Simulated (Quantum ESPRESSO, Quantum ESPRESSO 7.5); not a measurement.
# 1T-HfSSe, 1 layer: a series in the field along the normal

What law, if any, do the results for 1T-HfSSe, 1 layer follow against the field along the normal?

Main program and level: Quantum ESPRESSO 7.5; plane-wave DFT, PBE, PseudoDojo fully relativistic norm-conserving pseudopotentials (geometry by pw.x at PBE-D3(BJ), GBRV ultrasoft).

## (1) Starting point

The cell holds 3 atoms: 1 Se, 1 Hf and 1 S. Its edges and angles: a = 3.700 Å, b = 3.700 Å, c = 20.362 Å, α = 90.0°, β = 90.0°, γ = 120.0°. It derives from HfSSe. Vacuum lies along c.

Set-up: Cell and atoms are relaxed without a field with a D3(BJ) correction and then held. Sawtooth field with dipole correction, 17 Å of vacuum in the starting cell, Fermi-Dirac smearing of 0.002 Ry; bands along a path at each field. Spin-orbit coupling with fully relativistic files.

Members -0.1, 0.2 and -0.2 took the same steps and show in the table alone.

This sheet is a model structure: its symmetry is held, and its stability is not tested here.

## (2) Relaxing cell and ions of the reference

What the set-up leaves free in this member is relaxed.

File ref.relax.in:

```
&control
  prefix = 'ref.relax'
  outdir = './out'
  pseudo_dir = './pseudo'
  nstep = 80
  forc_conv_thr = 0.0004
  calculation = 'vc-relax'
  etot_conv_thr = 1e-06
/
&system
  ibrav = 0
  nat = 3
  ntyp = 3
  ecutwfc = 50
  ecutrho = 250
  vdw_corr = 'grimme-d3'
  dftd3_version = 4
  occupations = 'smearing'
  smearing = 'fd'
  degauss = 0.004
/
&electrons
  conv_thr = 1e-09
  mixing_beta = 0.4
  electron_maxstep = 120
  mixing_mode = 'plain'
/
&ions
/
&cell
  cell_dofree = '2Dxy'
  press_conv_thr = 0.3
/
ATOMIC_SPECIES
  Se  78.9710  se_pbe_v1.uspp.F.UPF
  Hf  178.4900  hf_pbe_v1.uspp.F.UPF
  S   32.0600  s_pbe_v1.4.uspp.F.UPF
CELL_PARAMETERS angstrom
  3.70000000000000 0.00000000000000 0.00000000000000
  -1.85000000000000 3.20429399400242 0.00000000000000
  0.00000000000000 0.00000000000000 20.36212157517727
ATOMIC_POSITIONS crystal
  Se  0.666666666700 0.333333333300 0.417441766499
  Hf  0.000000000000 0.000000000000 0.505959690732
  S   0.333333333300 0.666666666700 0.582558233501
K_POINTS automatic
  12 12 1 0 0 0
```

Started as:

```sh
> OMP_NUM_THREADS=1 mpirun -n 4 pw.x -nk 4 -in ref.relax.in > ref.relax.out
```

The program printed:

```text
Program PWSCF v.7.5 starts
[citation notice left out]

     Parallel version (MPI & OpenMP), running on       4 processor cores
     Number of MPI processes:                 4
     Threads/MPI process:                     1

     MPI processes distributed on     1 nodes
[...]
Current dimensions of program PWSCF are:
     Max number of different atomic species (ntypx) = 10
     Max number of k-points (npk) =  40000
     Max angular momentum in pseudopotentials (lmaxx) =  4
     Message from routine setup:
     using ibrav=0 with symmetry is DISCOURAGED, use correct ibrav instead

     K-points division:     npool     =       4
     Subspace diagonalization in iterative solution of the eigenvalue problem:
     a serial algorithm will be used

     G-vector sticks info
     --------------------
     sticks:   dense  smooth     PW     G-vecs:    dense   smooth      PW
     Sum         847     673    199               109087    77861   12471

     Using Slab Decomposition

     bravais-lattice index     =            0
     lattice parameter (alat)  =       6.9920  a.u.
     unit-cell volume          =    1629.1224 (a.u.)^3
     number of atoms/cell      =            3
     number of atomic types    =            3
     number of electrons       =        24.00
     number of Kohn-Sham states=           16
     kinetic-energy cutoff     =      50.0000  Ry
     charge density cutoff     =     250.0000  Ry
     scf convergence threshold =      1.0E-09
     mixing beta               =       0.4000
     number of iterations used =            8  plain     mixing
     energy convergence thresh.=      1.0E-06
     force convergence thresh. =      4.0E-04
     press convergence thresh. =      3.0E-01
     Exchange-correlation=  SLA  PW   PBX  PBC
                           (   1   4   3   4   0   0   0)
     nstep                     =           80

     celldm(1)=   6.991987  celldm(2)=   0.000000  celldm(3)=   0.000000
     celldm(4)=   0.000000  celldm(5)=   0.000000  celldm(6)=   0.000000

     crystal axes: (cart. coord. in units of alat)
               a(1) = (   1.000000   0.000000   0.000000 )
               a(2) = (  -0.500000   0.866025   0.000000 )
               a(3) = (   0.000000   0.000000   5.503276 )

     reciprocal axes: (cart. coord. in units 2 pi/alat)
               b(1) = (  1.000000  0.577350 -0.000000 )
               b(2) = (  0.000000  1.154701  0.000000 )
               b(3) = (  0.000000 -0.000000  0.181710 )

     PseudoPot. # 1 for Se read from file:
     ./pseudo/se_pbe_v1.uspp.F.UPF
     Pseudo is Ultrasoft + core correction, Zval =  6.0
     Generated by new atomic code, or converted to UPF format
     Using radial grid of  877 points,  6 beta functions with:
                l(1) =   0
                l(2) =   0
                l(3) =   1
                l(4) =   1
                l(5) =   2
                l(6) =   2
     Q(r) pseudized with  8 coefficients,  rinner =    1.300   1.300   1.300
                                                       1.300   1.300

     PseudoPot. # 2 for Hf read from file:
     ./pseudo/hf_pbe_v1.uspp.F.UPF
     Pseudo is Ultrasoft + core correction, Zval = 12.0
     Generated by new atomic code, or converted to UPF format
     Using radial grid of  921 points,  8 beta functions with:
                l(1) =   0
                l(2) =   0
                l(3) =   0
                l(4) =   1
                l(5) =   1
                l(6) =   2
                l(7) =   2
                l(8) =   3
     Q(r) pseudized with  6 coefficients,  rinner =    1.200   1.200   1.200
                                                       1.200   1.200   1.200
                                                       1.200

     PseudoPot. # 3 for S  read from file:
     ./pseudo/s_pbe_v1.4.uspp.F.UPF
     Pseudo is Ultrasoft + core correction, Zval =  6.0
     Generated by new atomic code, or converted to UPF format
     Using radial grid of  907 points,  6 beta functions with:
                l(1) =   0
                l(2) =   0
                l(3) =   1
                l(4) =   1
                l(5) =   2
                l(6) =   2
     Q(r) pseudized with  8 coefficients,  rinner =    1.300   1.300   1.300
                                                       1.300   1.300

     atomic species   valence    mass     pseudopotential
     Se                6.00    78.97100     Se( 1.00)
     Hf               12.00   178.49000     Hf( 1.00)
     S                 6.00    32.06000     S ( 1.00)

      6 Sym. Ops. (no inversion) found

   Cartesian axes

     site n.     atom                  positions (alat units)
         1        Se     tau(   1) = (   0.5000000   0.2886751   2.2972973  )
         2        Hf     tau(   2) = (   0.0000000   0.0000000   2.7844359  )
         3        S      tau(   3) = (  -0.0000000   0.5773503   3.2059788  )

     --------------------------------------------
     DFT-D3 Dispersion Correction (3-body terms):
     --------------------------------------------
       Reference C6 values for interpolation:

         atom   Coordination number   C6
         S          0.000           268.01
         S          0.995           261.99
         S          1.990           251.62
         Se         0.000           427.35
         Se         0.990           427.57
         Se         1.981           421.05
         Hf         0.000          2882.48
         Hf         1.925          1560.77
         Hf         3.884           841.95

       Values used:

         atom   Coordination number  R0_AB[au]  C6      C8
         Se         3.114            3.332    421.05  29958.36
         Hf         8.499            4.011    841.95 170130.07
         S          3.038            3.128    251.62  12327.26

         Molecular C6 ( Ry / a.u.^6 ) =      4269.07

     number of k points=    19  Fermi-Dirac smearing, width (Ry)=  0.0040
                       cart. coord. in units 2pi/alat
        k(    1) = (   0.0000000   0.0000000   0.0000000), wk =   0.0138889
        k(    2) = (   0.0000000   0.0962250   0.0000000), wk =   0.0833333
        k(    3) = (   0.0000000   0.1924501   0.0000000), wk =   0.0833333
        k(    4) = (   0.0000000   0.2886751   0.0000000), wk =   0.0833333
        k(    5) = (   0.0000000   0.3849002   0.0000000), wk =   0.0833333
        k(    6) = (   0.0000000   0.4811252   0.0000000), wk =   0.0833333
        k(    7) = (   0.0000000  -0.5773503   0.0000000), wk =   0.0416667
        k(    8) = (   0.0833333   0.1443376   0.0000000), wk =   0.0833333
[...]
atom    1 type  1   force =     0.00000000    0.00000000    0.03768814
     atom    2 type  2   force =    -0.00000000    0.00000000   -0.00094391
     atom    3 type  3   force =    -0.00000000    0.00000000   -0.03674423

     Total force =     0.052644     Total SCF correction =     0.000023

     Computing stress (Cartesian axis) and pressure

     negative rho (up, down):  1.168E-01 0.000E+00
          total   stress  (Ry/bohr**3)                   (kbar)     P=      -12.95
  -0.00006303  -0.00000000   0.00000000           -9.27       -0.00        0.00
  -0.00000000  -0.00006303   0.00000000           -0.00       -9.27        0.00
   0.00000000  -0.00000000  -0.00013810            0.00       -0.00      -20.32

     Energy error            =      8.0E-03 Ry
     Gradient error          =      3.8E-02 Ry/Bohr
     Cell gradient error     =      9.3E+00 kbar

     number of scf cycles    =   3
     number of bfgs steps    =   2

     enthalpy           old  =    -227.0274571475 Ry
     enthalpy           new  =    -227.0354605122 Ry

     CASE: enthalpy          _new < enthalpy          _old

     new trust radius        =       0.1170364092 bohr
     new conv_thr            =       0.0000000009 Ry

     new unit-cell volume =   1591.25148 a.u.^3 (   235.79914 Ang^3 )
     density =      2.03886 g/cm^3

CELL_PARAMETERS (angstrom)
   3.656741668   0.000000000   0.000000000
  -1.828370834   3.166831180   0.000000000
   0.000000000   0.000000000  20.362121575

ATOMIC_POSITIONS (crystal)
Se               0.6666666667        0.3333333333        0.4243544460
Hf               0.0000000000        0.0000000000        0.5057302787
S                0.3333333333        0.6666666667        0.5758749661

[...]
NEW-OLD atomic charge density approx. for the potential
     New effective cutoffs (rho, wfc):  255.84   51.18

     Check: negative core charge=   -0.000004

     negative rho (up, down):  1.165E-01 0.000E+00

     total cpu time spent up to now is       81.8 secs

     per-process dynamical memory:   117.3 Mb

[...]
!    total energy              =    -227.04126759 Ry
[...]
Total force =     0.011644     Total SCF correction =     0.000048
[...]
number of bfgs steps    =   3
[...]
new trust radius        =       0.0294439529 bohr
[...]
!    total energy              =    -227.04150354 Ry
[...]
Total force =     0.001459     Total SCF correction =     0.000011
[...]
number of bfgs steps    =   4
[...]
new trust radius        =       0.0036820605 bohr
[...]
!    total energy              =    -227.04153251 Ry
[...]
Total force =     0.001137     Total SCF correction =     0.000002
[...]
number of bfgs steps    =   5
[...]
WARNING: bfgs curvature condition failed, Theta= 0.877
     new trust radius        =       0.0040502666 bohr
[...]
!    total energy              =    -227.04156198 Ry
[...]
Total force =     0.000969     Total SCF correction =     0.000007
[...]
number of bfgs steps    =   6
[...]
new trust radius        =       0.0060753999 bohr
[...]
!    total energy              =    -227.04160079 Ry
[...]
Total force =     0.000859     Total SCF correction =     0.000013
[...]
number of bfgs steps    =   7
[...]
new trust radius        =       0.0091130998 bohr
[...]
!    total energy              =    -227.04164852 Ry
[...]
Total force =     0.000760     Total SCF correction =     0.000007
[...]
number of bfgs steps    =   8
[...]
new trust radius        =       0.0136696497 bohr
[...]
!    total energy              =    -227.04169592 Ry
[...]
Total force =     0.000586     Total SCF correction =     0.000003
[...]
number of bfgs steps    =   9
[...]
new trust radius        =       0.0154651649 bohr
[...]
Self-consistent Calculation

     iteration #  1     ecut=    50.00 Ry     beta= 0.40
     Davidson diagonalization with overlap
     ethr =  1.00E-06,  avg # of iterations =  3.1

     Threshold (ethr) on eigenvalues was too large:
     Diagonalizing with lowered threshold

     Davidson diagonalization with overlap
     ethr =  4.22E-08,  avg # of iterations =  4.0

     negative rho (up, down):  1.167E-01 0.000E+00

     total cpu time spent up to now is      249.8 secs

     total energy              =    -227.04171346 Ry
     estimated scf accuracy    <       0.00000521 Ry

[...]
iteration #  9     ecut=    50.00 Ry     beta= 0.40
[...]
negative rho (up, down):  1.167E-01 0.000E+00

[...]
End of self-consistent calculation

          k = 0.0000 0.0000 0.0000 (  9693 PWs)   bands (ev):

   -64.1716 -32.8208 -32.7351 -32.7351 -15.0524 -13.8255  -6.2539  -4.6322
    -4.6322  -3.0568  -1.7777  -1.7777  -0.1459  -0.1459   0.4374   2.6884

          k =-0.0000 0.0968 0.0000 (  9691 PWs)   bands (ev):

   -64.1713 -32.8186 -32.7464 -32.7377 -14.9773 -13.8225  -6.1668  -4.8318
    -4.5993  -2.8989  -2.3468  -2.0029  -0.1228   0.1233   0.6321   2.8538

          k =-0.0000 0.1936 0.0000 (  9699 PWs)   bands (ev):

   -64.1703 -32.8125 -32.7771 -32.7446 -14.7664 -13.8132  -5.9345  -5.1870
    -4.5224  -3.4597  -2.6242  -2.3998  -0.3084   0.6335   0.9937   2.5240

          k =-0.0000 0.2904 0.0000 (  9734 PWs)   bands (ev):

   -64.1690 -32.8196 -32.8033 -32.7541 -14.4660 -13.7919  -5.7939  -5.3586
    -4.4586  -4.3831  -2.7101  -2.6923  -0.5968   1.0980   1.3086   2.6952

          k =-0.0000 0.3872 0.0000 (  9728 PWs)   bands (ev):

   -64.1677 -32.8604 -32.7953 -32.7635 -14.1731 -13.7309  -6.1712  -5.2991
    -4.6381  -4.4560  -3.0319  -2.8628  -0.8330   1.4518   1.6090   3.3369

          k =-0.0000 0.4840 0.0000 (  9722 PWs)   bands (ev):

   -64.1667 -32.8902 -32.7891 -32.7704 -14.0194 -13.5969  -6.6577  -5.2686
    -4.4940  -4.4592  -3.3500  -2.9017  -0.9650   1.7071   1.8398   3.6868

[...]
the Fermi energy is    -1.4214 ev

!    total energy              =    -227.04171484 Ry
     estimated scf accuracy    <          1.6E-12 Ry
     smearing contrib. (-TS)   =      -0.00000282 Ry
     internal energy E=F+TS    =    -227.04171202 Ry

     The total energy is F=E-TS. E is the sum of the following terms:
     one-electron contribution =    -727.01040258 Ry
     hartree contribution      =     363.16681910 Ry
     xc contribution           =    -113.91059420 Ry
     ewald contribution        =     250.76527105 Ry
     DFT-D3 Dispersion         =      -0.05280538 Ry

     convergence has been achieved in   9 iterations

     negative rho (up, down):  1.167E-01 0.000E+00

     Forces acting on atoms (cartesian axes, Ry/au):

     atom    1 type  1   force =     0.00000000    0.00000000    0.00013022
     atom    2 type  2   force =     0.00000000   -0.00000000   -0.00023178
     atom    3 type  3   force =     0.00000000    0.00000000    0.00010156

     Total force =     0.000285     Total SCF correction =     0.000004

     Computing stress (Cartesian axis) and pressure

     negative rho (up, down):  1.167E-01 0.000E+00
          total   stress  (Ry/bohr**3)                   (kbar)     P=        0.13
   0.00000007   0.00000000   0.00000000            0.01        0.00        0.00
   0.00000000   0.00000007   0.00000000            0.00        0.01        0.00
   0.00000000   0.00000000   0.00000245            0.00        0.00        0.36

     Energy error            =
```

It took 5.5 min on 4 MPI ranks of Arm Neoverse V1, shared host; peak memory 1.2 GiB; 22 min of CPU time.

Relaxation path:

```csv
step,energy less that of the first step (eV),largest force (eV/Å),volume (Å³)
1,0.0000,1.8237,241.41
2,-0.1346,1.4354,239.85
3,-0.2435,0.9690,238.17
4,-0.3225,0.2236,235.80
5,-0.3257,0.0295,235.44
6,-0.3261,0.0238,235.66
7,-0.3265,0.0187,235.90
8,-0.3271,0.0171,236.26
9,-0.3277,0.0160,236.80
10,-0.3284,0.0114,237.61
11,-0.3286,0.0060,238.52
12,-0.3286,0.0031,238.54
13,-0.3294,0.0025,238.54
```

```csv
cell as run,before,after,change
a (Å),3.700,3.678,-0.6 %
b (Å),3.700,3.678,-0.6 %
```

The atoms that moved most (Å, along periodic axes as changes of fractional coordinates times the final cell, across vacuum about the mean position):

```csv
atom,dx,dy,dz,length
Se1,0.000,0.000,0.167,0.167
S3,0.000,0.000,-0.165,0.165
```

Final coordinates:

```xyz
3
Lattice="3.6779 0.0000 0.0000 -1.8390 3.1852 0.0000 0.0000 0.0000 20.3621" Properties=species:S:1:pos:R:3
Se    1.8390    1.0617    8.6674
Hf    0.0000    0.0000   10.2997
S     0.0000    2.1234   11.6975
```

 The last row is no step: it is a fresh SCF in the final cell with a new plane-wave basis, -1 meV from the row before.

Numbers from this step:

| Quantity | Value |
| --- | --- |
| free energy | -3089.0607 eV |
| Fermi energy | -1.422 eV |

(Continued in part 2 of 4.)

[Logs are printed without paths, hosts, clocks, repeated set-up lines and the standing remarks that a program may print on its own settings, such as how far it seeks lower states.]

[Hosts, paths, dates, database ids (printed as entryN), source tags and the programs' standing remarks are cut or masked in the printed files.]

[Maps of the electrostatic potential energy from the unnamed code leave out the sawtooth potential of an applied field or a dipole correction, so their vacuum need not be flat; planar profiles and work functions include it.]
